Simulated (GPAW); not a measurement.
**Work function of honeycomb SnTe monolayer at several levels**

Wanted: work functions and dipole of honeycomb SnTe monolayer, with the cost of each level. Where a layer proves gapped, the work function hangs on where the smearing puts the Fermi level, and the band edges take its place.

Method: GPAW, PAW setups; layer in a repeated cell with vacuum, relaxation of atoms and in-plane cell, in the first sound run; inputs show where later runs differ, in GPAW 26.7.0.

## (1) Starting point

The cell holds 2 atoms: 1 Te and 1 Sn. Its edges and angles: a = 4.180 Å, b = 4.180 Å, c = 15.690 Å, α = 90.0°, β = 90.0°, γ = 120.0°. Vacuum lies along c.

## (2) Relaxing the atoms

Forces are removed first; all later runs use this geometry.

The input, run.py:

```python
import json
import numpy as np
from ase import Atoms
from ase.filters import FrechetCellFilter
from ase.optimize import BFGS
from gpaw import GPAW, PW

slab = Atoms(
    ['Te', 'Sn'],
    positions=[
        [2.09000, 1.20666, 7.00000],
        [-0.00000, 2.41332, 8.69000]],
    cell=[[4.18, 0.0, 0.0], [-2.09, 3.61999, 0.0], [0.0, 0.0, 15.69]],
    pbc=[True, True, True])

slab.calc = GPAW(mode=PW(600), xc='PBE', kpts={'size': (9, 9, 1), 'gamma': True},
                 occupations={'name': 'fermi-dirac', 'width': 0.05}, nbands='200%',
                 convergence={'density': 1e-05}, maxiter=200,
                 symmetry={'tolerance': 1e-3}, txt='slab.txt')
result = {}
# The in-plane cell is free; stress needs a cell that repeats along all three vectors
path = []
opt = BFGS(FrechetCellFilter(slab, mask=[1, 1, 0, 0, 0, 1]), maxstep=0.2)
opt.attach(lambda: path.append((slab.get_potential_energy(), slab.positions.tolist(), slab.get_forces().tolist())))
result['relaxed'] = bool(opt.run(fmax=0.02, steps=45))
result['path'] = path
result['cell'] = slab.cell.tolist()
print('in-plane lattice', slab.cell.cellpar().round(4)[[0, 1, 5]])
energy = slab.get_potential_energy()
fermi = slab.calc.get_fermi_level()
v = slab.calc.get_electrostatic_potential().mean((0, 1)) - fermi
n = slab.calc.get_pseudo_density().mean((0, 1))
L = slab.cell[2, 2]
z = np.arange(len(v)) * L / len(v)
low, high = slab.positions[:, 2].min(), slab.positions[:, 2].max()
below, above = np.interp([low - 4.8, high + 4.8], z, v)
slopes = [np.interp(x, z, np.gradient(v, z)) for x in (low - 4.8, high + 4.8)]
eps = np.array([[slab.calc.get_eigenvalues(k, s) for k in range(len(slab.calc.get_ibz_k_points()))]
                for s in range(slab.calc.get_number_of_spins())]) - fermi
top, bottom = eps[eps < 0].max(), eps[eps > 0].min()
dipole = slab.get_dipole_moment()[2]
print(f'energy {energy:.4f} eV, Fermi level {fermi:.4f} eV, dipole {dipole:.5f} e A')
print(f'potential 4.8 A off the faces, from the Fermi level: lower {below:.4f} eV, upper {above:.4f} eV')
print(f'slope of the potential there: lower {slopes[0]:.5f}, upper {slopes[1]:.5f} eV/A')
print(f'nearest levels on the mesh: {top:.4f} and {bottom:.4f} eV')
print('magnetic moment', round(slab.get_magnetic_moment(), 3))
result.update(energy=energy, fermi=fermi, dipole=dipole, below=below, above=above, slopes=slopes, edges=[top, bottom],
              z=z.tolist(), v=v.tolist(), n=n.tolist(), positions=slab.positions.tolist(),
              forces=slab.get_forces(apply_constraint=False).tolist(), moments=slab.get_magnetic_moments().tolist())
json.dump(result, open('result.json', 'w'))
```

The run is started by

```bash
$ OMP_NUM_THREADS=1 OPENBLAS_NUM_THREADS=1 python run.py
```

The program printed:

```text
Step          Energy          fmax
BFGS:    0       -7.588493        0.040153
BFGS:    1       -7.588566        0.030158
BFGS:    2       -7.588654        0.005803
in-plane lattice [  4.1753   4.1753 120.    ]
energy -7.5887 eV, Fermi level -1.5585 eV, dipole 0.06205 e A
potential 4.8 A off the faces, from the Fermi level: lower 4.4606 eV, upper 4.2509 eV
slope of the potential there: lower 0.04732, upper 0.04812 eV/A
nearest levels on the mesh: -0.9445 and 0.9647 eV
magnetic moment 0.0
```

Wall time 2.4 min (1 thread of Arm Neoverse N1, shared host); peak memory 0.31 GiB.

This step gave:

| Property | Result |
| --- | --- |
| dipole along the normal | 0.06205 e·Å |
| levels nearest the Fermi level on the mesh | -0.9445, 0.9647 eV from the Fermi level |

Table of electrostatic potential energy of an electron (without an applied field's), less the Fermi level, planar mean by z:

z (Å), electrostatic potential energy of an electron (without an applied field's), less the Fermi level, planar mean (eV) and a bar from the least value:
```
      0.0        4.4 ##############################
      0.5        4.4 ##############################
      1.0        4.4 ##############################
      1.5        4.4 ##############################
      2.0        4.5 ##############################
      2.5        4.5 ##############################
      3.0        4.5 ##############################
      3.5        4.5 ##############################
      4.0        4.5 ##############################
      4.5        4.5 ##############################
      5.0        4.4 ##############################
      5.5        3.9 #############################
      6.0        1.7 #########################
      6.5       -5.4 ##############
      7.0      -14.0 
      7.5       -7.2 ###########
      8.0       -4.6 ###############
      8.5      -11.0 #####
      9.0       -8.7 #########
      9.5       -0.6 ######################
     10.0        2.7 ###########################
     10.5        3.7 #############################
     11.0        4.0 #############################
     11.5        4.1 #############################
     12.0        4.2 #############################
     12.5        4.2 #############################
     13.0        4.2 ##############################
     13.5        4.3 ##############################
     14.0        4.3 ##############################
     14.5        4.3 ##############################
     15.0        4.3 ##############################
     15.5        4.3 ##############################
```

The pseudo valence density, planar mean by z:

```
z (Å)  pseudo valence density, planar mean (e/Å³)
  3.0                                      3.5e-5
  3.5                                      1.3e-4
  4.0                                      5.1e-4
  4.5                                     0.00201
  5.0                                     0.00806
  5.5                                      0.0317
  6.0                                       0.110
  6.5                                       0.213
  7.0                                      0.0922
  7.5                                       0.274
  8.0                                       0.304
  8.5                                       0.808
  9.0                                       0.589
  9.5                                       0.147
 10.0                                      0.0455
 10.5                                      0.0139
 11.0                                     0.00402
 11.5                                     0.00115
 12.0                                      3.3e-4
 12.5                                      9.7e-5
 13.0                                      2.8e-5
```

The relaxation lowered the energy of the cell by 1.6e-4 eV (energies extrapolated to zero smearing; the optimiser's log prints free energies). The largest force left on a free atom is 0.0058 eV/Å.

## (3) The slab's potential

With the geometry fixed, the planar mean of the potential gives the vacuum level on each side.

This step: GPAW, PAW setups; slab in vacuum (GPAW 26.7.0).

Changes to run.py since step 2:

```diff
@@ -3,4 +3,2 @@
 from ase import Atoms
-from ase.filters import FrechetCellFilter
-from ase.optimize import BFGS
 from gpaw import GPAW, PW
@@ -10,20 +8,13 @@
     positions=[
-        [2.09000, 1.20666, 7.00000],
-        [-0.00000, 2.41332, 8.69000]],
-    cell=[[4.18, 0.0, 0.0], [-2.09, 3.61999, 0.0], [0.0, 0.0, 15.69]],
-    pbc=[True, True, True])
+        [2.08763, 1.20529, 7.00000],
+        [-0.00000, 2.41059, 8.68563]],
+    cell=[[4.17527, -0.0, 0.0], [-2.08763, 3.61589, 0.0], [0.0, 0.0, 15.6856]],
+    pbc=[True, True, False])
 
-slab.calc = GPAW(mode=PW(600), xc='PBE', kpts={'size': (9, 9, 1), 'gamma': True},
+slab.calc = GPAW(mode=PW(400), xc='PBE', kpts={'size': (9, 9, 1), 'gamma': True},
                  occupations={'name': 'fermi-dirac', 'width': 0.05}, nbands='200%',
                  convergence={'density': 1e-05}, maxiter=200,
+                 poissonsolver={'dipolelayer': 'xy'},
                  symmetry={'tolerance': 1e-3}, txt='slab.txt')
 result = {}
-# The in-plane cell is free; stress needs a cell that repeats along all three vectors
-path = []
-opt = BFGS(FrechetCellFilter(slab, mask=[1, 1, 0, 0, 0, 1]), maxstep=0.2)
-opt.attach(lambda: path.append((slab.get_potential_energy(), slab.positions.tolist(), slab.get_forces().tolist())))
-result['relaxed'] = bool(opt.run(fmax=0.02, steps=45))
-result['path'] = path
-result['cell'] = slab.cell.tolist()
-print('in-plane lattice', slab.cell.cellpar().round(4)[[0, 1, 5]])
 energy = slab.get_potential_energy()
```

The program printed:

```text
energy -7.4545 eV, Fermi level -1.5592 eV, dipole 0.04439 e A
potential 4.8 A off the faces, from the Fermi level: lower 4.6261 eV, upper 4.0915 eV
slope of the potential there: lower -0.00028, upper 0.00065 eV/A
nearest levels on the mesh: -0.9431 and 0.9618 eV
magnetic moment 0.0
```

The job ended after 27 s (1 thread; peak memory 0.19 GiB).

This step gave:

```yaml
dipole_along_the_normal: 0.04439 e·Å
levels_nearest_the_fermi_level_on_the_mesh: -0.9431, 0.9618 eV from the Fermi level
upper_work_function: 4.092 eV
lower_work_function: 4.626 eV
upper_ionisation_energy: 5.035 eV
```

Table of electrostatic potential energy of an electron (without an applied field's), less the Fermi level, planar mean by z:

```
z (Å)  electrostatic potential energy of an electron (without an applied field's), less the Fermi level, planar mean (eV)
  0.0                                                                                                                4.36
  0.5                                                                                                                4.63
  1.0                                                                                                                4.63
  1.5                                                                                                                4.63
  2.0                                                                                                                4.63
  2.5                                                                                                                4.63
  3.0                                                                                                                4.63
  3.5                                                                                                                4.62
  4.0                                                                                                                4.61
  4.5                                                                                                                4.58
  5.0                                                                                                                4.44
  5.5                                                                                                                3.88
  6.0                                                                                                                1.70
  6.5                                                                                                               -5.46
  7.0                                                                                                               -14.1
  7.5                                                                                                               -7.24
  8.0                                                                                                               -4.61
  8.5                                                                                                               -11.1
  9.0                                                                                                               -8.68
  9.5                                                                                                              -0.551
 10.0                                                                                                                2.68
 10.5                                                                                                                3.68
 11.0                                                                                                                3.97
 11.5                                                                                                                4.06
 12.0                                                                                                                4.08
 12.5                                                                                                                4.09
 13.0                                                                                                                4.09
 13.5                                                                                                                4.09
 14.0                                                                                                                4.09
 14.5                                                                                                                4.09
 15.0                                                                                                                4.09
 15.5                                                                                                                4.22
```

The pseudo valence density, planar mean by z:

```
z (Å)  pseudo valence density, planar mean (e/Å³)
  3.0                                      3.5e-5
  3.5                                      1.3e-4
  4.0                                      5.1e-4
  4.5                                     0.00204
  5.0                                     0.00794
  5.5                                      0.0320
  6.0                                       0.111
  6.5                                       0.216
  7.0                                       0.104
  7.5                                       0.270
  8.0                                       0.313
  8.5                                       0.803
  9.0                                       0.584
  9.5                                       0.148
 10.0                                      0.0455
 10.5                                      0.0140
 11.0                                     0.00416
 11.5                                     0.00117
 12.0                                      3.5e-4
 12.5                                      1.0e-4
 13.0                                      2.9e-5
```

The layer is gapped, so the Fermi level lies somewhere inside the gap, set by smearing and numerics, and these work functions are no property of the material; the band edges below the vacuum level are. The potential is flat to 6.5e-4 eV/Å where it is read, so the vacuum is wide enough.

## (4) OptPBE vdW: xc = "optPBE-vdW"

The same geometry under optPBE-vdW, to see how far the functional moves the levels against the vacuum (the van der Waals functionals take revPBE setups).

Changes to run.py since step 3:

```diff
@@ -13,3 +13,3 @@
 
-slab.calc = GPAW(mode=PW(400), xc='PBE', kpts={'size': (9, 9, 1), 'gamma': True},
+slab.calc = GPAW(mode=PW(400), xc='optPBE-vdW', kpts={'size': (9, 9, 1), 'gamma': True},
                  occupations={'name': 'fermi-dirac', 'width': 0.05}, nbands='200%',
```

The program printed:

```text
energy -37.7171 eV, Fermi level -1.6884 eV, dipole 0.04797 e A
potential 4.8 A off the faces, from the Fermi level: lower 4.8304 eV, upper 4.2528 eV
slope of the potential there: lower -0.00042, upper 0.00102 eV/A
nearest levels on the mesh: -0.9399 and 0.9632 eV
magnetic moment 0.0
```

Run time: 39 s. Hardware: 1 thread; peak memory 0.35 GiB.

This step gave:

* dipole along the normal: 0.04797 e·Å
* levels nearest the Fermi level on the mesh: -0.9399, 0.9632 eV from the Fermi level
* upper work function: 4.253 eV
* lower work function: 4.830 eV
* upper ionisation energy: 5.193 eV

Table of electrostatic potential energy of an electron (without an applied field's), less the Fermi level, planar mean by z:

```
z (Å)  electrostatic potential energy of an electron (without an applied field's), less the Fermi level, planar mean (eV)
  0.0                                                                                                                4.54
  0.5                                                                                                                4.83
  1.0                                                                                                                4.83
  1.5                                                                                                                4.83
  2.0                                                                                                                4.83
  2.5                                                                                                                4.83
  3.0                                                                                                                4.83
  3.5                                                                                                                4.83
  4.0                                                                                                                4.81
  4.5                                                                                                                4.77
  5.0                                                                                                                4.61
  5.5                                                                                                                4.02
  6.0                                                                                                                1.79
  6.5                                                                                                               -5.40
  7.0                                                                                                               -14.0
  7.5                                                                                                               -7.25
  8.0                                                                                                               -4.64
  8.5                                                                                                               -11.1
  9.0                                                                                                               -8.69
  9.5                                                                                                              -0.541
 10.0                                                                                                                2.74
 10.5                                                                                                                3.78
 11.0                                                                                                                4.11
 11.5                                                                                                                4.21
 12.0                                                                                                                4.24
 12.5                                                                                                                4.25
 13.0                                                                                                                4.25
 13.5                                                                                                                4.25
 14.0                                                                                                                4.25
 14.5                                                                                                                4.25
 15.0                                                                                                                4.25
 15.5                                                                                                                4.39
```

The pseudo valence density, planar mean by z:

z (Å), pseudo valence density, planar mean (e/Å³) and a bar from the least value:
```
     0.00      0.000 
     0.42      0.000 
     0.84      0.000 
     1.25      0.000 
     1.67      0.000 
     2.09      0.000 
     2.51      0.000 
     2.93      0.000 
     3.35      0.000 
     3.76      0.000 
     4.18      0.001 
     4.60      0.003 
     5.02      0.009 
     5.44      0.027 #
     5.86      0.077 ###
     6.27      0.184 ######
     6.69      0.179 ######
     7.11      0.112 ####
     7.53      0.279 #########
     7.95      0.291 ##########
     8.37      0.613 ####################
     8.78      0.906 ##############################
     9.20      0.313 ##########
     9.62      0.107 ####
    10.04      0.041 #
    10.46      0.016 #
    10.88      0.006 
    11.29      0.002 
    11.71      0.001 
    12.13      0.000 
    12.55      0.000 
    12.97      0.000 
    13.38      0.000 
    13.80      0.000 
    14.22      0.000 
    14.64      0.000 
    15.06      0.000 
    15.48      0.000
```

Force by atom:

```
atom  x (eV/Å)  y (eV/Å)  z (eV/Å)   size
 Te1     0.000     0.000    -0.226  0.226
 Sn2     0.000     0.000     0.228  0.228
```

The highest filled level lies 0.940 eV under the Fermi level, so the ionisation energy from the upper face is 4.253 + 0.940 = 5.193 eV, against 5.035 eV in the base run.

(Part 1 of 2 ends here.)

[Logs are printed without paths, hosts, clocks, repeated set-up lines and the standing remarks that a program may print on its own settings, such as how far it seeks lower states.]

[Hosts, paths, dates, database ids (printed as entryN), source tags and the programs' standing remarks are cut or masked in the printed files.]
